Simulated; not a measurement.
# Gaps and forces of liquid ZrO2 at 3073 K (114 atoms) up the ladder of functionals, part 2 of 3

Wanted: a ladder of functionals for liquid ZrO2 at 3073 K (114 atoms) at one geometry.

Kohn-Sham DFT, PBE, PAW (set soft_2), plane waves.

The cell: 76 O and 38 Zr. The network of bonds at the start is that of the classical potential that made the cell. Sampling is at Γ alone, for a cell whose shortest periodic width is 12 Å.

So far. Step 2 (Plane-wave single point): The r.m.s. force component of 1.4 eV/Å and the pressure of -9.5 GPa set the scale for the differences below.

### Step 3. Functional HSE06

HSE06 mixes in a quarter of exact exchange at short range, which counters self-interaction, at a higher cost.

This step: Kohn-Sham DFT, HSE06, PAW (set soft_2), plane waves.

File input.yaml:

```yaml
crystal:
  lattice:
    - [11.82667, 0.0, 0.0]
    - [0.0, 11.82667, 0.0]
    - [0.0, 0.0, 11.82667]
  atoms:
    [... the 114 atom lines of step 2 ...]
kpoints:
  mp_grid: { grid: [1, 1, 1] }
hamiltonian:
  xc: hse06
scf:
  occupations: { method: fermi_dirac, width: 0.265 }
output:
  forces: true
  stress: true
  populations: true
  dos:
    method: { smearing: { sigma: 0.08 } }
    de: 0.1
    projected: { site_lists: { O: [O], Zr: [Zr] } }
  eigenvalues: true
```

Run with:

```console
> dft run input.yaml --threads 6 --pin off --max-ram 102400MiB --backend cuda --events-out ev --progress --plain --runs-dir out
```

What it wrote:

```text
Warning: output.stress: scf.convergence.dr2_threshold = 1e-7 eV (the SCF's general default) is looser than the 1.6e-9 eV advised for a printed stress (1e-10 eV for each atom of the cell: 114, of which 16 are counted). What an SCF threshold leaves in a stress goes as its square root, and in the free energy as the threshold itself, and one threshold admits the most on a small cell: [...]
Warning: output.stress: scf.exx.energy_threshold = 1e-6 eV is looser than the 1.6e-7 eV advised for a stress under a hybrid functional (1e-8 eV for each atom of the cell: 114, of which 16 are counted). Every SCF of the exchange loop can meet its threshold on dr2 while the loop round them stops early: [...]
[...]
GPU FFT provider: cuFFT
GPU libraries: cuBLAS 13.8.2, cuFFT 12.4.0, cuSOLVER 12.3.4
Crystal: 114 atoms, lattice volume = 1654.198 Å³
Basis set: ecut = 420 eV, 32423 PW (Γ), exchange–correlation on 160×160×160 points (8 copies of the dense FFT grid, shifted against one another)
Bands: 609, of which v1, the nominal top of the filled ones, is band 456 counted from 1 (455 counted from 0)
Symmetry: 1 space group operations
[...]
k-points: 1
[...]
GPU buffer pool allocated for 512000 grid points (all kernels)
[...]
SCF iter   1: F=—  HF=-202252.321702 eV  |F-HF|=—  |Δ(HF+E_count)|=         —  Δρ=5.02e-3  dr2=4.48e-1  ethr=1.77e-3  ⟨swp⟩=6.0  Hψ=2714  notcnv=0
[...]
SCF iter   7: F=—  HF=-202252.307381 eV  |F-HF|=—  |Δ(HF+E_count)|=   3.88e-4  Δρ=1.34e-4  dr2=3.00e-4  ethr=7.59e-8  ⟨swp⟩=4.0  Hψ=1435  notcnv=0
SCF iter   8: F=-202252.307447 eV  HF=-202252.307443 eV  |F-HF|=4.11e-6  |Δ(HF+E_count)|=   6.23e-5  Δρ=5.50e-5  dr2=3.28e-5  ethr=3.29e-8  ⟨swp⟩=4.0  Hψ=1242  notcnv=0
SCF 1 stopped early in 8 iterations: F = -202252.307447 eV  dr2 = 3.28e-5
[...]
GPU FFT provider: cuFFT
GPU libraries: cuBLAS 13.8.2, cuFFT 12.4.0, cuSOLVER 12.3.4
[...]
GPU buffer pool allocated for 512000 grid points (all kernels)
[...]
Exchange kernel: α = 0.2500, screened, ω = 0.2079 Å⁻¹, Wigner–Seitz truncation, v(0) = 974.5728 eV·Å³, q-mesh 1×1×1, nearest image of the exchange supercell L = 11.83 Å, pair-density grid 60×60×60, without the augmentation charges, whose exchange is taken in its separable form (sized by the pseudopotential files, [...]
Frozen-core exchange: fock
SCF iter   1: F=—  HF=-202325.631183 eV  |F-HF|=—  |Δ(HF+E_count)|=         —  Δρ=1.66e-2  dr2=8.81e0  ethr=3.60e-8  ⟨swp⟩=12.0  Hψ=4459  notcnv=0  reapply=1
[...]
SCF iter   7: F=—  HF=-202323.715564 eV  |F-HF|=—  |Δ(HF+E_count)|=   2.85e-3  Δρ=1.84e-4  dr2=5.89e-4  ethr=3.60e-8  ⟨swp⟩=5.0  Hψ=1891  notcnv=0
SCF iter   8: F=-202323.715423 eV  HF=-202323.715449 eV  |F-HF|=2.60e-5  |Δ(HF+E_count)|=   1.14e-4  Δρ=6.31e-5  dr2=1.05e-4  ethr=3.60e-8  ⟨swp⟩=4.0  Hψ=1346  notcnv=0
SCF 2 stopped early in 8 iterations: F = -202323.715423 eV  dr2 = 1.05e-4
  Residual-converged pass: ⟨swp⟩=4.0  Hψ=1734  notcnv=0  max |occ|·‖R‖ = 4.7e-6 eV (tolerance 6.7e-6 eV)  dr2=1.05e-4  dr2_onsite=3.19e-6  max |Δocc| = 7.5e-11
[...]
hybrid outer 1: dexx = +6.384e-1 eV, tail = 4.80e-4 eV
GPU FFT provider: cuFFT
GPU libraries: cuBLAS 13.8.2, cuFFT 12.4.0, cuSOLVER 12.3.4
GPU buffer pool allocated for 512000 grid points (all kernels)
[...]
Frozen-core exchange: fock
SCF iter   1: F=—  HF=-202323.712195 eV  |F-HF|=—  |Δ(HF+E_count)|=         —  Δρ=1.02e-4  dr2=1.89e-4  ethr=2.63e-7  ⟨swp⟩=13.0  Hψ=2422  notcnv=0  reapply=1
[...]
SCF iter   8: F=—  HF=-202323.712171 eV  |F-HF|=—  |Δ(HF+E_count)|=   3.54e-8  Δρ=9.31e-7  dr2=1.50e-8  ethr=6.23e-12 (applied; sched 4.50e-12)  ⟨swp⟩=4.0  Hψ=1356  notcnv=0
SCF iter   9: F=-202323.712171 eV  HF=-202323.712171 eV  |F-HF|=9.31e-10  |Δ(HF+E_count)|=   1.75e-9  Δρ=4.42e-7  dr2=5.30e-9  ethr=6.21e-12 (applied; sched 1.21e-12)  ⟨swp⟩=3.0  Hψ=1097  notcnv=0
SCF 3 converged in 9 iterations: F = -202323.712171 eV  dr2 = 5.30e-9
[...]
hybrid outer 2: dexx = +1.475e-5 eV, tail = 4.80e-8 eV, Δε = 2.66e-3 eV (about 2.99e-5 eV left of the loop's levels), ΔF = 1.58e-2 eV/Å (tail 8.27e-4)
hybrid SCF converged: 2 outer / 17 inner (+8 warm-up), last move |dexx| = 1.48e-5 eV, tail = 4.80e-8 eV
Stability not checked: this state was not tested for a lower state beside it, because the functional holds exact exchange (a hybrid, or Hartree-Fock), whose exchange loop this test does not read (fock_operator; see scf.lower_state_search)
Free energy (F): -202323.712171 eV
Frozen-core exchange: fock
[...]
Internal energy: -202323.553476 eV  (E = F + TS)
E sigma→0 (E₀):  -202323.632824 eV
Entropy (-TS):   -0.158695 eV (-1.392 meV/atom)
Fermi energy:    9.045349 eV
[...]
Σ components = -202323.712171   (vs F -202323.712171, Δ=0.00e0)
--- Forces (eV/Å), atoms counted from 1 ---
  atom   1  O     -1.53006006     0.55458529     0.63984007
  atom   2  O     -0.23209276    -0.33680088     1.09470836
  atom   3  O     -2.07487490    -1.06742967     0.78338315
  atom   4  O      2.00220264     1.08707032     0.15997283
[...]
atom 114  Zr     1.84301357    -0.35802883    -2.72084462
  max |Σ_I F_I| component: 9.22e-5 eV/Å
--- Stress (GPa, compression-positive) ---
      -16.529202      -0.762690       0.681843
       -0.762690     -15.680678       1.317651
        0.681843       1.317651     -11.972002
  P = ⅓ Tr σ = -14.7273 GPa (-147.273 kbar)
--- Band table (eV) ---
[...]
--- Löwdin populations: 114 sites ---
  site symbol       q [e]
     0      O      6.8476
     1      O      6.6725
     2      O      6.8027
[...]
113     Zr     10.2828
  spilling = 0.005393 (of n_electrons = 912.000000)
```

Elapsed: 79 s, on 1 × NVIDIA H100 80GB HBM3 with 6 threads of AMD EPYC 7R13 (Zen 3), shared host; peak memory 6.9 GiB.

That memory is the host's; the program planned up to 6.6 GiB on the GPU.

The program notes that the exchange threshold is loose for the stress and the SCF threshold is loose for the stress.

Forces differ from the reference by 212 meV/Å r.m.s., 15 % of their size; the pressure by -5.2 GPa and the gap by +1.0 eV. It took 79 s and 25 cycles; the reference's time can't be set against it, since the two runs asked for unlike analyses.

Read from the output:

```yaml
free_energy: -202323.7122 eV
free_energy_per_atom: -1774.7694 eV/atom
scf_cycles: 25
pressure: -14.73 GPa
r_m_s_force_component: 1.526 eV/Å
longest_force: 6.8 eV/Å
fermi_energy: 9.045 eV
spacing_of_highest_filled_and_lowest_empty_level: 2.736 eV
spilling_of_the_projection: 0.005393
```

Length of the force by element and coordination:

```
element  coordination  atoms  mean length of the force (eV/Å)  spread  least  most
      O           all     76                             2.03   0.841  0.473  4.76
      O             2      5                             1.87   0.757  0.651  2.67
      O             3     41                             1.92   0.777  0.473  3.89
      O             4     28                             2.24   0.918   1.04  4.76
      O             5      2                             1.64   0.446   1.20  2.09
     Zr           all     38                             3.11    1.29   1.02  6.80
     Zr             5      1                             4.10       0   4.10  4.10
     Zr             6     16                             2.71    1.12   1.02  5.65
     Zr             7     14                             3.45    1.40   2.18  6.80
     Zr             8      7                             3.20    1.23   1.50  5.36
```

Löwdin charges by element and coordination (they lack the spilled electrons, 0.043 e an atom on average):

```csv
element,coordination,atoms,mean charge (e),spread,least,most
O,all,76,-0.749,0.0505,-0.867,-0.658
O,2,5,-0.741,0.0443,-0.803,-0.669
O,3,41,-0.745,0.0532,-0.867,-0.660
O,4,28,-0.753,0.0463,-0.854,-0.658
O,5,2,-0.777,0.0472,-0.824,-0.730
Zr,all,38,1.63,0.0657,1.52,1.72
Zr,5,1,1.72,0,1.72,1.72
Zr,6,16,1.64,0.0593,1.53,1.72
Zr,7,14,1.61,0.0718,1.52,1.72
Zr,8,7,1.62,0.0533,1.56,1.72
```

States in the cell by windows of 1 eV, zero at the Fermi level; the larger projections on atomic orbitals stand beside the total:

```
from (eV)  to (eV)  total   O p  Zr d
      -10       -9    0.0   0.0   0.0
       -9       -8    5.9   4.3   1.3
       -8       -7   39.0  28.1   8.8
       -7       -6   76.7  56.9  16.1
       -6       -5   89.1  69.7  15.2
       -5       -4   90.7  76.2  10.7
       -4       -3   85.5  75.6   6.9
       -3       -2   55.1  49.7   3.7
       -2       -1   14.0  12.8   0.8
       -1        1    0.0   0.0   0.0
        1        2   18.7   2.0  15.3
        2        3   56.9   5.8  46.8
        3        4   85.7  10.1  67.5
        4        5   78.5  11.9  58.1
```

The curve was stored every 0.10 eV, coarse against its broadening of 0.08 eV, so these counts are rough.

Between -26 and -10 eV lie 152 more states.

The stored curve holds about 608 of the 912 electrons; the rest, give or take the few that broadening carries across the Fermi level, lie in deeper levels below its range.

The levels nearest the highest filled one (over half full), pooled over k-points and spins:

| level less the highest filled one (eV) | occupation |
| --- | --- |
| -0.559 | 2.00 |
| -0.543 | 2.00 |
| -0.463 | 2.00 |
| -0.332 | 2.00 |
| -0.220 | 1.99 |
| 0 | 1.99 |
| 2.74 | 0.009 |
| 2.82 | 0.006 |
| 2.87 | 0.005 |
| 2.97 | 0.004 |
| 2.99 | 0.003 |
| 3.07 | 0.002 |

### Step 4. Functional r2SCAN (500 eV)

The meta-GGA r2SCAN uses the kinetic energy density as well as the density and its gradient. Besides, the cutoff goes from 420 to 500 eV.

This step: Kohn-Sham DFT, r2SCAN, PAW (set soft_2), plane waves.

Edit input.yaml of step 3 so:

```diff
@@ -10,3 +10,3 @@
 hamiltonian:
-  xc: hse06
+  xc: r2scan
 scf:
```

What it wrote:

```text
[...]
GPU FFT provider: cuFFT
GPU libraries: cuBLAS 13.8.2, cuFFT 12.4.0, cuSOLVER 12.3.4
Crystal: 114 atoms, lattice volume = 1654.198 Å³
Basis set: ecut = 500 eV, 41923 PW (Γ), exchange–correlation on 360×360×360 points (64 copies of the dense FFT grid, shifted against one another)
Bands: 609, of which v1, the nominal top of the filled ones, is band 456 counted from 1 (455 counted from 0)
Symmetry: 1 space group operations
[...]
k-points: 1
[...]
GPU buffer pool allocated for 729000 grid points (all kernels)
[...]
SCF iter   1: F=—  HF=-202782.188610 eV  |F-HF|=—  |Δ(HF+E_count)|=         —  Δρ=1.67e-2  dr2=6.58e0  dr2_τ=6.23e0  ethr=1.77e-3  ⟨swp⟩=5.0  Hψ=2134  notcnv=0
[...]
SCF iter  12: F=—  HF=-202783.217266 eV  |F-HF|=—  |Δ(HF+E_count)|=   4.15e-8  Δρ=2.37e-6  dr2=1.05e-7  dr2_τ=9.51e-9  ethr=1.01e-10  ⟨swp⟩=2.0  Hψ=858  notcnv=0
SCF iter  13: F=-202783.217266 eV  HF=-202783.217266 eV  |F-HF|=3.68e-8  |Δ(HF+E_count)|=   8.10e-8  Δρ=1.90e-6  dr2=6.04e-8  dr2_τ=6.98e-9  ethr=1.10e-11  ⟨swp⟩=7.0  Hψ=1691  notcnv=0
SCF 1 converged in 13 iterations: F = -202783.217266 eV  dr2 = 6.04e-8
[...]
SCF converged after 13 iterations
Free energy (F): -202783.217266 eV
[...]
Internal energy: -202782.569281 eV  (E = F + TS)
E sigma→0 (E₀):  -202782.893273 eV
Entropy (-TS):   -0.647986 eV (-5.684 meV/atom)
Fermi energy:    9.176175 eV
[...]
Σ components = -202783.217266   (vs F -202783.217266, Δ=0.00e0)
--- Forces (eV/Å), atoms counted from 1 ---
  atom   1  O     -1.40691208     0.45776793     0.59595827
  atom   2  O     -0.06591891    -0.26572745     1.10202758
  atom   3  O     -1.99969102    -1.19635060     0.66894742
  atom   4  O      2.05948752     0.91548513     0.17891120
[...]
atom 114  Zr     1.81082264    -0.40994070    -2.66661941
  max |Σ_I F_I| component: 9.98e-5 eV/Å
--- Stress (GPa, compression-positive) ---
      -14.484292      -0.992221       0.682897
       -0.992221     -13.701068       1.204093
        0.682896       1.204094     -10.302092
  P = ⅓ Tr σ = -12.8292 GPa (-128.292 kbar)
--- Band table (eV) ---
[...]
--- Löwdin populations: 114 sites ---
  site symbol       q [e]
     0      O      6.8137
     1      O      6.6448
     2      O      6.7595
[...]
113     Zr     10.3619
  spilling = 0.004877 (of n_electrons = 912.000000)
```

Wall time 7.2 s (1 × NVIDIA H100 80GB HBM3 with 6 threads); peak memory 1.5 GiB.

That memory is the host's; the program planned up to 6.2 GiB on the GPU.

Forces differ from the reference by 100 meV/Å r.m.s., 7.2 % of their size; the pressure by -3.3 GPa and the gap by +0.23 eV. It took 7.2 s and 13 cycles; the reference's time can't be set against it, since the two runs asked for unlike analyses.

### Step 5. Functional LDA

LDA has no gradient correction and tends to overbind.

This step: Kohn-Sham DFT, LDA, PAW (set soft_2), plane waves.

Edit input.yaml of step 4 so:

```diff
@@ -10,3 +10,3 @@
 hamiltonian:
-  xc: r2scan
+  xc: lda
 scf:
```

What it wrote:

```text
[...]
GPU FFT provider: cuFFT
GPU libraries: cuBLAS 13.8.2, cuFFT 12.4.0, cuSOLVER 12.3.4
Crystal: 114 atoms, lattice volume = 1654.198 Å³
Basis set: ecut = 420 eV, 32423 PW (Γ)
Bands: 609, of which v1, the nominal top of the filled ones, is band 456 counted from 1 (455 counted from 0)
Symmetry: 1 space group operations
[...]
k-points: 1
[...]
GPU buffer pool allocated for 512000 grid points (all kernels)
[...]
SCF iter   1: F=—  HF=-197283.995253 eV  |F-HF|=—  |Δ(HF+E_count)|=         —  Δρ=1.85e-2  dr2=6.11e0  ethr=1.77e-3  ⟨swp⟩=5.0  Hψ=2171  notcnv=0
[...]
SCF iter  13: F=—  HF=-197282.862663 eV  |F-HF|=—  |Δ(HF+E_count)|=   1.05e-7  Δρ=3.00e-6  dr2=1.90e-7  ethr=1.10e-11  ⟨swp⟩=8.0  Hψ=1726  notcnv=0
SCF iter  14: F=-197282.862663 eV  HF=-197282.862663 eV  |F-HF|=3.78e-8  |Δ(HF+E_count)|=   5.65e-9  Δρ=1.86e-6  dr2=7.19e-8  ethr=1.10e-11  ⟨swp⟩=2.0  Hψ=1730  notcnv=0
SCF 1 converged in 14 iterations: F = -197282.862663 eV  dr2 = 7.19e-8
[...]
SCF converged after 14 iterations
Free energy (F): -197282.862663 eV
[...]
Internal energy: -197281.763944 eV  (E = F + TS)
E sigma→0 (E₀):  -197282.313303 eV
Entropy (-TS):   -1.098719 eV (-9.638 meV/atom)
Fermi energy:    8.831048 eV
[...]
Σ components = -197282.862663   (vs F -197282.862663, Δ=0.00e0)
--- Forces (eV/Å), atoms counted from 1 ---
  atom   1  O     -1.38074553     0.69259202     0.49311198
  atom   2  O     -0.22160881    -0.34421916     1.01474420
  atom   3  O     -1.92118456    -1.05575145     0.76164755
  atom   4  O      1.79123043     0.90653772     0.06098676
[...]
atom 114  Zr     1.51467882    -0.21657480    -2.25814409
  max |Σ_I F_I| component: 4.46e-5 eV/Å
--- Stress (GPa, compression-positive) ---
      -19.604373      -0.740133       0.512203
       -0.740133     -18.936608       1.191725
        0.512203       1.191725     -15.563807
  P = ⅓ Tr σ = -18.0349 GPa (-180.349 kbar)
--- Band table (eV) ---
[...]
--- Löwdin populations: 114 sites ---
  site symbol       q [e]
     0      O      6.7370
     1      O      6.5782
     2      O      6.6804
[...]
113     Zr     10.5074
  spilling = 0.004871 (of n_electrons = 912.000000)
```

Run time: 6.2 s. Hardware: 1 × NVIDIA H100 80GB HBM3 with 6 threads; peak memory 1.2 GiB.

That memory is the host's; the program planned up to 5.4 GiB on the GPU.

Forces differ from the reference by 155 meV/Å r.m.s., 11 % of their size; the pressure by -8.5 GPa and the gap by -0.044 eV. It took 6.2 s and 14 cycles; the reference's time can't be set against it, since the two runs asked for unlike analyses.

### Step 6. Functional PBE0

PBE0 mixes in a quarter of exact exchange at all ranges.

This step: Kohn-Sham DFT, PBE0, PAW (set soft_2), plane waves.

Edit input.yaml of step 5 so:

```diff
@@ -10,3 +10,3 @@
 hamiltonian:
-  xc: lda
+  xc: pbe0
 scf:
```

What it wrote:

```text
[...]
GPU FFT provider: cuFFT
GPU libraries: cuBLAS 13.8.2, cuFFT 12.4.0, cuSOLVER 12.3.4
Crystal: 114 atoms, lattice volume = 1654.198 Å³
Basis set: ecut = 420 eV, 32423 PW (Γ), exchange–correlation on 160×160×160 points (8 copies of the dense FFT grid, shifted against one another)
Bands: 609, of which v1, the nominal top of the filled ones, is band 456 counted from 1 (455 counted from 0)
Symmetry: 1 space group operations
[...]
k-points: 1
[...]
GPU buffer pool allocated for 512000 grid points (all kernels)
[...]
SCF iter   1: F=—  HF=-202252.301038 eV  |F-HF|=—  |Δ(HF+E_count)|=         —  Δρ=5.02e-3  dr2=4.48e-1  ethr=1.77e-3  ⟨swp⟩=6.0  Hψ=2714  notcnv=0
[...]
SCF iter   7: F=—  HF=-202252.286900 eV  |F-HF|=—  |Δ(HF+E_count)|=   3.88e-4  Δρ=1.34e-4  dr2=3.00e-4  ethr=7.59e-8  ⟨swp⟩=4.0  Hψ=1436  notcnv=0
SCF iter   8: F=-202252.286967 eV  HF=-202252.286963 eV  |F-HF|=4.10e-6  |Δ(HF+E_count)|=   6.24e-5  Δρ=5.51e-5  dr2=3.29e-5  ethr=3.29e-8  ⟨swp⟩=4.0  Hψ=1242  notcnv=0
SCF 1 stopped early in 8 iterations: F = -202252.286967 eV  dr2 = 3.29e-5
[...]
GPU FFT provider: cuFFT
GPU libraries: cuBLAS 13.8.2, cuFFT 12.4.0, cuSOLVER 12.3.4
[...]
GPU buffer pool allocated for 512000 grid points (all kernels)
[...]
Exchange kernel: α = 0.2500, full range, Wigner–Seitz truncation, v(0) = 4793.6667 eV·Å³, q-mesh 1×1×1, nearest image of the exchange supercell L = 11.83 Å, pair-density grid 60×60×60, without the augmentation charges, whose exchange is taken in its separable form (sized by the pseudopotential files, [...]
Frozen-core exchange: fock
SCF iter   1: F=—  HF=-202321.499873 eV  |F-HF|=—  |Δ(HF+E_count)|=         —  Δρ=1.61e-2  dr2=8.31e0  ethr=3.61e-8  ⟨swp⟩=12.0  Hψ=4402  notcnv=0  reapply=1
[...]
SCF iter   8: F=—  HF=-202319.844509 eV  |F-HF|=—  |Δ(HF+E_count)|=   1.12e-3  Δρ=2.04e-4  dr2=9.07e-4  ethr=3.61e-8  ⟨swp⟩=5.0  Hψ=1586  notcnv=0
SCF iter   9: F=-202319.844286 eV  HF=-202319.844316 eV  |F-HF|=3.04e-5  |Δ(HF+E_count)|=   1.93e-4  Δρ=5.12e-5  dr2=7.14e-5  ethr=3.61e-8  ⟨swp⟩=4.0  Hψ=1393  notcnv=0
SCF 2 stopped early in 9 iterations: F = -202319.844286 eV  dr2 = 7.14e-5
[...]
hybrid outer 1: dexx = +9.112e-1 eV, tail = 4.05e-4 eV
GPU FFT provider: cuFFT
GPU libraries: cuBLAS 13.8.2, cuFFT 12.4.0, cuSOLVER 12.3.4
GPU buffer pool allocated for 512000 grid points (all kernels)
[...]
Frozen-core exchange: fock
SCF iter   1: F=—  HF=-202319.841362 eV  |F-HF|=—  |Δ(HF+E_count)|=         —  Δρ=4.49e-5  dr2=2.50e-5  ethr=2.22e-7  ⟨swp⟩=13.0  Hψ=2407  notcnv=0  reapply=1
[...]
SCF iter   6: F=—  HF=-202319.841367 eV  |F-HF|=—  |Δ(HF+E_count)|=   2.47e-7  Δρ=2.52e-6  dr2=7.95e-8  ethr=6.25e-12 (applied; sched 2.58e-12)  ⟨swp⟩=12.0  Hψ=1796  notcnv=0  reapply=1
SCF iter   7: F=-202319.841367 eV  HF=-202319.841367 eV  |F-HF|=6.00e-9  |Δ(HF+E_count)|=   1.64e-8  Δρ=6.51e-7  dr2=8.81e-9  ethr=1.30e-11 (applied; sched 2.58e-12)  ⟨swp⟩=3.0  Hψ=1274  notcnv=0
SCF 3 converged in 7 iterations: F = -202319.841367 eV  dr2 = 8.81e-9
[...]
Free energy (F): -202319.841368 eV
Frozen-core exchange: fock
[...]
Internal energy: -202319.794657 eV  (E = F + TS)
E sigma→0 (E₀):  -202319.818013 eV
Entropy (-TS):   -0.046710 eV (-0.410 meV/atom)
Fermi energy:    9.039729 eV
[...]
Σ components = -202319.841368   (vs F -202319.841368, Δ=0.00e0)
--- Forces (eV/Å), atoms counted from 1 ---
  atom   1  O     -1.52334998     0.54819123     0.64913899
  atom   2  O     -0.22981412    -0.33394136     1.08987963
  atom   3  O     -2.08635480    -1.06557326     0.78649121
  atom   4  O      2.02269435     1.09149746     0.16120621
[...]
atom 114  Zr     1.86313745    -0.38079427    -2.76431501
  max |Σ_I F_I| component: 3.32e-5 eV/Å
--- Stress (GPa, compression-positive) ---
      -16.559628      -0.784734       0.691028
       -0.784734     -15.697993       1.319035
        0.691028       1.319035     -11.996486
  P = ⅓ Tr σ = -14.7514 GPa (-147.514 kbar)
--- Band table (eV) ---
[...]
--- Löwdin populations: 114 sites ---
  site symbol       q [e]
     0      O      6.8501
     1      O      6.6746
     2      O      6.8079
[...]
113     Zr     10.2770
  spilling = 0.005420 (of n_electrons = 912.000000)
```

Wall time 81 s (1 × NVIDIA H100 80GB HBM3 with 6 threads); peak memory 6.9 GiB.

That memory is the host's; the program planned up to 6.6 GiB on the GPU.

Forces differ from the reference by 218 meV/Å r.m.s., 16 % of their size; the pressure by -5.3 GPa and the gap by +1.8 eV. It took 81 s and 24 cycles; the reference's time can't be set against it, since the two runs asked for unlike analyses.

[end of part 2 of 3]

[Logs are printed without paths, hosts, clocks, repeated set-up lines and the standing remarks that a program may print on its own settings, such as how far it seeks lower states.]

[Hosts, paths, dates, database ids (printed as entryN), source tags and the programs' standing remarks are cut or masked in the printed files.]
